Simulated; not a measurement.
**AlAu in the L11 ordering: electron–phonon coupling and resistivity**

Aim: how strongly do electrons couple to phonons in AlAu in the L11 ordering, and what resistivity does that give?

Program: an electronic-structure code. Level of theory: DFT PBE, scalar-relativistic, plane waves, PAW, in the first sound run; inputs show where later runs differ. Results are calculated unless marked as measured.

This is a report of a sequence of runs, with most program output left out.

The structure was built from a prototype and need not be the compound's stable phase.

**1. The starting structure**

It takes space group R-3m (No. 166, trigonal). Conventional cell: a = 2.874 Å, b = 2.874 Å, c = 14.082 Å, α = 90.00°, β = 90.00°, γ = 120.00°. Nearest to Al lie 6 Au at 2.87 Å and 6 Al at 2.87 Å. Au has 6 Au at 2.87 Å and 6 Al at 2.87 Å nearest. Farther neighbours are not listed.

**2. Relaxation**

The structure is brought to rest under this functional.

input.yaml

```yaml
crystal:
  lattice:
    - [4.06506, 2.03253, 2.03253]
    - [2.03253, 4.06506, 2.03253]
    - [2.03253, 2.03253, 4.06506]
  atoms:
    - { symbol: Al, position: [0.0, 0.0, 0.0] }
    - { symbol: Au, position: [0.5, 0.5, 0.5] }
kpoints:
  mp_grid: { grid: [12, 12, 12] }
hamiltonian:
  xc: pbe
scf:
  occupations: { method: gaussian, width: 0.1 }
output:
  forces: true
  stress: true
  eigenvalues: true
relax:
  adjacent_minimum: "off"
  f_tol: 0.005
  max_steps: 80
  cell: { stress_tol: 0.05 }
```

On the command line:

```bash
$ dft run input.yaml --threads 4 --pin off --max-ram 8192MiB --backend cpu --events-out ev --progress --plain --runs-dir out
```

Elapsed: 11 s, on 4 threads of Arm Neoverse V2, shared host; peak memory 0.4 GiB; 41 s of CPU time.

Relaxation path:

| step | energy less that of the first step (eV) | largest force component (eV/Å) | pressure (GPa) | volume (Å³) |
| --- | --- | --- | --- | --- |
| 1 | 0.0000 | 0.0000 | 1.35 | 33.59 |
| 2 | -0.1515 | 0.0000 | -1.52 | 34.16 |
| 3 | -0.2201 | 0.0000 | 3.23 | 33.03 |
| 4 | -0.2633 | 0.0000 | -1.08 | 34.87 |
| 5 | -0.2657 | 0.0000 | 0.44 | 34.63 |
| 6 | -0.2662 | 0.0000 | 0.01 | 34.69 |
| 7 | -0.2662 | 0.0000 | -0.01 | 34.69 |
| 8* | -0.2694 | 0.0000 | 0.12 | 34.69 |
| 9 | -0.2696 | 0.0000 | 0.04 | 34.76 |
| 10* | -0.2696 | 0.0000 | 0.04 | 34.76 |

Relaxation steps marked * repeat the geometry before them on a plane-wave basis chosen anew for their cell, so energy and pressure can jump there.

Forces are held to the 12 operations that the run works with; a distortion that breaks them can't arise in this run.

| cell as run | before | after | change |
| --- | --- | --- | --- |
| a (Å) | 4.979 | 4.410 | -11.4 % |
| b (Å) | 4.979 | 4.410 | -11.4 % |
| c (Å) | 4.979 | 4.410 | -11.4 % |
| α (°) | 33.56 | 42.01 | +25.2 % |
| β (°) | 33.56 | 42.01 | +25.2 % |
| γ (°) | 33.56 | 42.01 | +25.2 % |
| volume (Å³/atom) | 16.79 | 17.38 | +3.5 % |

The relaxed structure:

```cif
data_structure
_symmetry_space_group_name_H-M 'P 1'
_symmetry_Int_Tables_number 1
_cell_length_a 4.4104
_cell_length_b 4.4104
_cell_length_c 4.4104
_cell_angle_alpha 42.013
_cell_angle_beta 42.013
_cell_angle_gamma 42.013
_cell_volume 34.76
loop_
_atom_site_label
_atom_site_type_symbol
_atom_site_fract_x
_atom_site_fract_y
_atom_site_fract_z
_atom_site_occupancy
Al1 Al 0.00000 0.00000 0.00000 1
Au2 Au 0.50000 0.50000 0.50000 1
```

Numbers from this step:

```
pressure          : 0.03797 GPa
volume per atom   : 17.38 Å³
metallic on mesh  : yes
gap on the k-mesh : 0 eV
```

The largest force is now zero by symmetry and the largest stress component 0.038 GPa.

**3. Tight relaxation**

No force is left; the cell is relaxed once more with another smearing and tight thresholds.

input.yaml, the sections that differ from step 2:

```yaml
crystal:
  lattice:
    - [3.8085384498, 1.5726681666, 1.5726681666]
    - [1.5726681666, 3.8085384498, 1.5726681666]
    - [1.5726681666, 1.5726681666, 3.8085384498]
  atoms:
    - { symbol: Al, position: [0.0, 0.0, 0.0] }
    - { symbol: Au, position: [0.5, 0.5, 0.5] }
scf:
  occupations: { method: methfessel_paxton, width: 0.2 }
relax:
  adjacent_minimum: "off"
  f_tol: 0.001
  max_steps: 60
  cell: { stress_tol: 0.01 }
# kpoints, hamiltonian, output: as in step 2
```

Elapsed: 4.6 s, on 4 threads; peak memory 0.41 GiB.

Little changed from the start: no atom moved by 0.005 Å and no cell edge by 0.1 %.

Numbers from this step:

| Quantity | Value |
| --- | --- |
| pressure | -1.07e-4 GPa |
| volume per atom | 17.39 Å³ |

The largest force is now zero by symmetry and the largest stress component 1.1e-4 GPa, small enough for phonons.

**4. Phonons: q 2×2×2, k 6×6×6**

Couplings are defined for a stable lattice alone, so phonons come first.

input.yaml

```yaml
crystal:
  lattice:
    - [3.8088469619, 1.5727054072, 1.5727054072]
    - [1.5727054072, 3.8088469619, 1.5727054072]
    - [1.5727054072, 1.5727054072, 3.8088469619]
  atoms:
    - { symbol: Al, position: [0.0, 0.0, 0.0] }
    - { symbol: Au, position: [0.5, 0.5, 0.5] }
kpoints:
  mp_grid: { grid: [6, 6, 6] }
hamiltonian:
  xc: pbe
scf:
  occupations: { method: methfessel_paxton, width: 0.2 }
output:
  eigenvalues: true
phonons:
  method: dfpt
  qmesh: [2, 2, 2]
  temperatures: { t_max: 1000, t_step: 50 }
  qpath:
    path:
      - [[0.0, 0.0, 0.0], [0.5, 0.5, 0.5], [0.79886853, 0.20113147, 0.5]]
      - [[0.5, -0.20113147, 0.20113147], [0.5, 0.0, 0.0], [0.0, 0.0, 0.0], [0.35056573, -0.35056573, 0.0]]
      - [[0.64943427, 0.0, 0.35056573], [0.5, 0.0, 0.5], [0.0, 0.0, 0.0]]
    npoints: 10
```

Elapsed: 15 s, on 4 threads; peak memory 0.53 GiB.

This step gave:

```
zero point energy                                                              : 0.04901 eV/cell
share of imaginary modes in the plain interpolation between solved wavevectors : 0
highest frequency, solved or plainly interpolated                              : 274.8 cm⁻¹
Debye temperature (second moment)                                              : 284 K
```

Solved on the 2×2×2 mesh alone; all other wavevectors are interpolated. Phonon branches along the path, in cm⁻¹:

| point | branch 1 | branch 2 | branch 3 | branch 4 | branch 5 | branch 6 |
| --- | --- | --- | --- | --- | --- | --- |
| Γ | 0 | 0 | 0 | 141 | 141 | 233 |
| halfway | 37 | 37 | 67 | 146 | 146 | 254 |
| T | 50 | 50 | 89 | 152 | 152 | 275 |
| halfway | 53 | 54 | 74 | 158 | 192 | 260 |
| H2 | 55 | 58 | 79 | 184 | 206 | 250 |
| jump to H0 | 55 | 58 | 79 | 184 | 206 | 250 |
| halfway | 60 | 61 | 91 | 180 | 206 | 256 |
| L | 59 | 68 | 98 | 160 | 215 | 261 |
| halfway | 46 | 55 | 73 | 149 | 180 | 246 |
| Γ | 0 | 0 | 0 | 141 | 141 | 233 |
| halfway | 34 | 63 | 82 | 158 | 187 | 246 |
| S0 | 53 | 63 | 78 | 188 | 203 | 250 |
| jump to S2 | 53 | 63 | 78 | 188 | 203 | 250 |
| halfway | 54 | 57 | 58 | 167 | 216 | 246 |
| F | 44 | 50 | 58 | 156 | 220 | 244 |
| halfway | 31 | 42 | 76 | 151 | 184 | 245 |
| Γ | 0 | 0 | 0 | 141 | 141 | 233 |

Lowest modes at the softest wavevector of the mesh. Modes at q = (0.000, 0.500, 0.500), with each element's share of the kinetic energy:

| mode | frequency (cm⁻¹) | Al % | Au % |
| --- | --- | --- | --- |
| 1 | 44.3 | 10 | 90 |
| 2 | 50.3 | 9 | 91 |
| 3 | 57.9 | 8 | 92 |
| 4 | 156.1 | 90 | 10 |
| 5 | 220.2 | 96 | 4 |
| 6 | 244.1 | 88 | 12 |

Displacements in mode 1 (44.3 cm⁻¹), the largest set to 1, in the home cell:
```
Al1  0.00 -0.92  0.92
Au2  0.00  1.00 -1.00
```

Displacements in mode 4 (156.1 cm⁻¹), the largest set to 1, in the home cell:
```
Al1  0.00  1.00 -1.00
Au2  0.00  0.13 -0.13
```

Among the solved wavevectors the lowest mode, translations apart, is 44.3 cm⁻¹, so these are real on this k mesh.

**5. Resistivity: q 2×2×2, k 6×6×6, scattering 12×12×12**

The cheapest meshes give a first estimate and the cost of a run.

Edit input.yaml of step 4 so:

```diff
@@ -26 +26,5 @@
     npoints: 10
+  electrical_resistivity:
+    mesh: [12, 12, 12]
+    temperatures: [20.0, 50.0, 77.0, 100.0, 150.0, 200.0, 300.0, 400.0, 600.0, 800.0]
+  electron_occupations: "off"
```

The job ended after 47 s (4 threads; peak memory 0.65 GiB; 3 min of CPU time).

This step gave:

* resistivity at 300 K: 8.91 μΩ cm, mean of the axes
* coupling constant λ: 0.5668
* density of states at the Fermi level: 0.3578 states/eV a spin and cell
* log mean phonon energy ħω_log: 10.86 meV
* transport coupling constant λ_tr: 0.5704, 0.5704, 0.5704 (xx, yy, zz)
* Drude plasma energy: 8.624, 8.624, 8.624 eV (xx, yy, zz)
* resistivity times mean free path: 7.955, 7.955, 7.955 × 10⁻¹⁶ Ω m² (xx, yy, zz)
* second-moment phonon energy ħω₂: 16.68 meV, from the broadened α²F curve
* coupling λ by branch: 0.148, 0.128, 0.0647, 0.0497, 0.141, 0.0356 (branches by rank of frequency)

Solved on the 2×2×2 mesh alone; all other wavevectors are interpolated. The phonon branches at the labelled points (cm⁻¹):

(Unchanged from step 4.)

The Eliashberg function α²F has structure finer than the step of the table below, so its rows give means over 1 meV, whole bins alone (the curve runs from 0.133 to 33.9 meV). Peaks (meV: height): α²F 7.1: 0.403, 25.7: 0.577, 31.3: 0.293; α²F tr 7.1: 0.469, 19.6: 0.241, 25.7: 0.476, 31.3: 0.255.

Eliashberg function α²F against phonon energy; means over each step:

| phonon energy (meV) | α²F | α²F tr |
| --- | --- | --- |
| 1 | 4.3e-4 | 1.9e-4 |
| 2 | 0.00661 | 0.00378 |
| 3 | 0.0197 | 0.0155 |
| 4 | 0.0415 | 0.0402 |
| 5 | 0.0865 | 0.0979 |
| 6 | 0.214 | 0.254 |
| 7 | 0.342 | 0.391 |
| 8 | 0.196 | 0.208 |
| 9 | 0.103 | 0.127 |
| 10 | 0.0811 | 0.0962 |
| 11 | 0.0427 | 0.0483 |
| 12 | 0.00592 | 0.00683 |
| 13 | 0 | 0 |
| 14 | 0 | 0 |
| 15 | 0 | 0 |
| 16 | 0 | 0 |
| 17 | 2.7e-4 | 2.2e-4 |
| 18 | 0.0263 | 0.0230 |
| 19 | 0.123 | 0.125 |
| 20 | 0.201 | 0.194 |
| 21 | 0.167 | 0.143 |
| 22 | 0.171 | 0.143 |
| 23 | 0.185 | 0.155 |
| 24 | 0.197 | 0.163 |
| 25 | 0.446 | 0.363 |
| 26 | 0.533 | 0.434 |
| 27 | 0.184 | 0.144 |
| 28 | 4.7e-4 | 3.8e-4 |
| 29 | 0.00844 | 0.00708 |
| 30 | 0.0613 | 0.0576 |
| 31 | 0.242 | 0.221 |
| 32 | 0.185 | 0.141 |
| 33 | 0.0536 | 0.0370 |

The crystal's axes do not lie along x, y and z, so these columns mix them; the principal values at 300 K are 7.38, 9.68 and 9.68 μΩ cm. Resistivity, by row:

| T (K) | ρ_xx (μΩ cm) | ρ_yy | ρ_zz | ρ by Ziman's lowest order, mean | ρ by relaxation times, mean | within 2 % of the coarser mesh |
| --- | --- | --- | --- | --- | --- | --- |
| 20 | 0.09972 | 0.09972 | 0.09972 | 0.1412 | 0.1009 | no |
| 50 | 0.8304 | 0.8304 | 0.8304 | 0.9037 | 0.7736 | no |
| 77 | 1.656 | 1.656 | 1.656 | 1.747 | 1.567 | no |
| 100 | 2.417 | 2.417 | 2.417 | 2.514 | 2.319 | no |
| 150 | 4.089 | 4.089 | 4.089 | 4.193 | 3.99 | no |
| 200 | 5.724 | 5.724 | 5.724 | 5.843 | 5.625 | no |
| 300 | 8.91 | 8.91 | 8.91 | 9.072 | 8.802 | no |
| 400 | 12.05 | 12.05 | 12.05 | 12.26 | 11.92 | no |
| 600 | 18.29 | 18.29 | 18.29 | 18.61 | 18.12 | no |
| 800 | 24.56 | 24.56 | 24.56 | 24.99 | 24.34 | no |

Some points of the scattering mesh along the symmetry lines, up to three branches each (those of largest λ), at most 39 rows; the frequencies are those of the scattering step, which can differ from the solved and plainly interpolated ones; single rows converge slowly. Mode couplings:

| q1 | q2 | q3 | branch | ħω (meV) | λ_q | half width (meV) |
| --- | --- | --- | --- | --- | --- | --- |
| 0.1667 | 0.1667 | 0.1667 | 1 | 3.26 | 0.215 | 0.00257 |
| 0.1667 | 0.1667 | 0.1667 | 2 | 3.26 | 0.215 | 0.00257 |
| 0.1667 | 0.1667 | 0.1667 | 3 | 6.07 | 0.0666 | 0.00276 |
| 0.3333 | 0.3333 | 0.3333 | 1 | 5.46 | 0.208 | 0.00697 |
| 0.3333 | 0.3333 | 0.3333 | 2 | 5.46 | 0.208 | 0.00697 |
| 0.3333 | 0.3333 | 0.3333 | 6 | 32.76 | 0.0495 | 0.0597 |
| 0.5 | 0 | 0 | 1 | 7.34 | 0.102 | 0.00619 |
| 0.5 | 0 | 0 | 2 | 8.4 | 0.0712 | 0.00565 |
| 0.5 | 0 | 0 | 5 | 26.64 | 0.212 | 0.169 |
| 0.3333 | 0 | 0 | 1 | 6.65 | 0.122 | 0.00606 |
| 0.3333 | 0 | 0 | 2 | 7.81 | 0.0858 | 0.00588 |
| 0.3333 | 0 | 0 | 5 | 24.56 | 0.237 | 0.161 |
| 0.1667 | 0 | 0 | 1 | 4.21 | 0.282 | 0.00562 |
| 0.1667 | 0 | 0 | 3 | 6.67 | 0.149 | 0.00743 |
| 0.1667 | 0 | 0 | 5 | 19.98 | 0.215 | 0.0964 |
| 0.3333 | 0 | 0.3333 | 1 | 4.7 | 0.185 | 0.00459 |
| 0.3333 | 0 | 0.3333 | 2 | 5.9 | 0.141 | 0.0055 |
| 0.3333 | 0 | 0.3333 | 5 | 25.29 | 0.117 | 0.084 |
| 0.1667 | 0 | 0.1667 | 1 | 2.65 | 0.418 | 0.00331 |
| 0.1667 | 0 | 0.1667 | 2 | 4.02 | 0.188 | 0.00341 |
| 0.1667 | 0 | 0.1667 | 5 | 20.07 | 0.129 | 0.0583 |

Largest shares of lambda; single rows converge slowly. Strongest modes:

| q1 | q2 | q3 | star | branch | ħω (meV) | λ_q | half width (meV) |
| --- | --- | --- | --- | --- | --- | --- | --- |
| 0 | 0.08333 | 0.08333 | 6 | 1 | 1.368 | 0.7879 | 0.001658 |
| 0.08333 | 0.1667 | 0.25 | 12 | 1 | 3.754 | 0.3359 | 0.005322 |
| 0 | 0.08333 | 0.1667 | 12 | 1 | 2.996 | 0.3305 | 0.003334 |
| 0 | 0.1667 | -0.25 | 12 | 5 | 24.41 | 0.279 | 0.1869 |
| 0.08333 | 0.25 | -0.08333 | 12 | 5 | 23.01 | 0.2603 | 0.1549 |
| 0.08333 | 0.1667 | -0.25 | 12 | 5 | 25.37 | 0.2556 | 0.1848 |
| 0.08333 | 0.1667 | 0.1667 | 6 | 1 | 2.088 | 0.5109 | 0.002505 |
| 0.08333 | 0.1667 | -0.1667 | 12 | 5 | 23.53 | 0.2548 | 0.1586 |

300 K. Table of cumulative share of the conductivity, along x by mean free path:

| mean free path (nm) | cumulative share of the conductivity, along x |
| --- | --- |
| 3.98 | 0.00331 |
| 4.47 | 0.00393 |
| 5.01 | 0.00559 |
| 5.62 | 0.0184 |
| 6.31 | 0.0468 |
| 7.08 | 0.0985 |
| 7.94 | 0.234 |
| 8.91 | 0.432 |
| 10 | 0.609 |
| 11.2 | 0.806 |
| 12.6 | 0.883 |
| 14.1 | 0.961 |
| 15.8 | 0.999 |

Resistivity by mesh:

| mesh | T (K) | mean rho (μΩ cm) |
| --- | --- | --- |
| 12x12x12 | 20 | 0.09972 |
| 12x12x12 | 300 | 8.91 |
| 12x12x12 | 800 | 24.56 |
| 6x6x6 | 20 | 0.1084 |
| 6x6x6 | 300 | 9.82 |
| 6x6x6 | 800 | 27.15 |
| 3x3x3 | 20 | 0.4973 |
| 3x3x3 | 300 | 28.69 |
| 3x3x3 | 800 | 56.3 |

Phonopy on the run's constants, 21x21x21 mesh, Gaussian sigma 2.2 cm⁻¹. Modes against wavenumber; read off at these points; values in 1/cm⁻¹/cell:

| wavenumber (cm⁻¹) | Al | Au |
| --- | --- | --- |
| -10.0 | 0 | 0 |
| 0.0 | 1.0e-5 | 5.0e-5 |
| 10.0 | 8.6e-5 | 6.7e-4 |
| 20.0 | 3.4e-4 | 0.00293 |
| 30.0 | 8.5e-4 | 0.00852 |
| 40.0 | 0.00183 | 0.0226 |
| 50.0 | 0.00419 | 0.0707 |
| 56.6 | 0.00495 | 0.100 |
| 60.0 | 0.00356 | 0.0792 |
| 70.0 | 0.0011 | 0.0351 |
| 80.0 | 8.9e-4 | 0.0358 |
| 90.0 | 2.8e-4 | 0.0196 |
| 100.0 | 2.1e-6 | 5.9e-4 |
| 110.0 | 0 | 0 |
| 120.0 | 0 | 0 |
| 130.0 | 0 | 0 |
| 140.0 | 0.00193 | 2.1e-4 |
| 150.0 | 0.0257 | 0.00147 |
| 157.6 | 0.0528 | 0.00284 |
| 160.0 | 0.0457 | 0.00228 |
| 170.0 | 0.0223 | 9.5e-4 |
| 180.0 | 0.0166 | 6.0e-4 |
| 190.0 | 0.0134 | 4.1e-4 |
| 200.0 | 0.0229 | 5.8e-4 |
| 207.1 | 0.035 | 0.00108 |
| 210.0 | 0.0336 | 0.00105 |
| 220.0 | 0.00752 | 2.8e-4 |
| 230.0 | 1.3e-4 | 1.3e-5 |
| 240.0 | 0.00826 | 6.8e-4 |
| 250.0 | 0.0618 | 0.00382 |
| 260.0 | 0.0223 | 6.3e-4 |
| 270.0 | 0.00322 | 3.9e-5 |
| 280.0 | 1.4e-5 | 0 |
| 290.0 | 0 | 0 |

Harmonic mean-square displacement, third of the trace. U eq, by row:

| T (K) | Al1 U_eq (Å²) | Au2 U_eq (Å²) |
| --- | --- | --- |
| 0 | 0.00362 | 0.00148 |
| 100 | 0.00556 | 0.00437 |
| 300 | 0.01318 | 0.01258 |
| 600 | 0.02563 | 0.02506 |

The crystal's axes are tilted against x, y and z, so components by x, y and z mix them. Some states were left unconverged by the eigensolver. By its own test the run is not converged in the mesh. λ = 0.567 and 8.91 μΩ cm at 300 K. The run's own test puts 25 % between its two finest meshes on the component of the resistivity at 300 K that moves most, so it is not converged.

**6. Coupling and resistivity: q 3×3×3, k 9×9×9, scattering 12×12×12**

The next rung changes the q mesh, which sets the reach of the force constants and couplings; the k mesh of the density and its response.

Edit input.yaml of step 5 so:

```diff
@@ -9,3 +9,3 @@
 kpoints:
-  mp_grid: { grid: [6, 6, 6] }
+  mp_grid: { grid: [9, 9, 9] }
 hamiltonian:
@@ -18,3 +18,3 @@
   method: dfpt
-  qmesh: [2, 2, 2]
+  qmesh: [3, 3, 3]
   temperatures: { t_max: 1000, t_step: 50 }
@@ -29,2 +29 @@
     temperatures: [20.0, 50.0, 77.0, 100.0, 150.0, 200.0, 300.0, 400.0, 600.0, 800.0]
-  electron_occupations: "off"
```

The job ended after 8.9 min (4 threads; peak memory 3.6 GiB).

The run was cut off at its time limit.

The program's message: “electrical resistivity: cancelled by the caller after 1408 completed wavevectors of the electron–phonon scattering”

The run did not finish in the time allowed, so it gives no couplings or resistivity.

**7. Coupling and resistivity, another input**

A very wide smearing makes the SCF cycle and the k sums easy.

input.yaml, the sections that differ from step 6:

```yaml
kpoints:
  mp_grid: { grid: [6, 6, 6] }
scf:
  occupations: { method: fermi_dirac, width: 1.0 }
  max_iter: 80
phonons:
  method: dfpt
  qmesh: [2, 2, 2]
  temperatures: { t_max: 1000, t_step: 50 }
  qpath:
    path:
      - [[0.0, 0.0, 0.0], [0.5, 0.5, 0.5], [0.79886853, 0.20113147, 0.5]]
      - [[0.5, -0.20113147, 0.20113147], [0.5, 0.0, 0.0], [0.0, 0.0, 0.0], [0.35056573, -0.35056573, 0.0]]
      - [[0.64943427, 0.0, 0.35056573], [0.5, 0.0, 0.5], [0.0, 0.0, 0.0]]
    npoints: 10
  electrical_resistivity:
    mesh: [12, 12, 12]
    temperatures: [20.0, 50.0, 77.0, 100.0, 150.0, 200.0, 300.0, 400.0, 600.0, 800.0]
  electron_occupations: "off"
# crystal, hamiltonian, output: as in step 6
```

It took 56 s on 4 threads; peak memory 0.64 GiB.

The run finished. A setting was moved off its sound value on purpose, so it serves as a test and not as the result.

The fault put into the input: a smearing of electronvolts (smear = ["fd", 1.0]).

The input has a smearing of electronvolts; the first mend is to use a width of one or two tenths of an eV.

(Part 1 of 2 ends here.)

[Logs are printed without paths, hosts, clocks, repeated set-up lines and the standing remarks that a program may print on its own settings, such as how far it seeks lower states.]

[Hosts, paths, dates, database ids (printed as entryN), source tags and the programs' standing remarks are cut or masked in the printed files.]
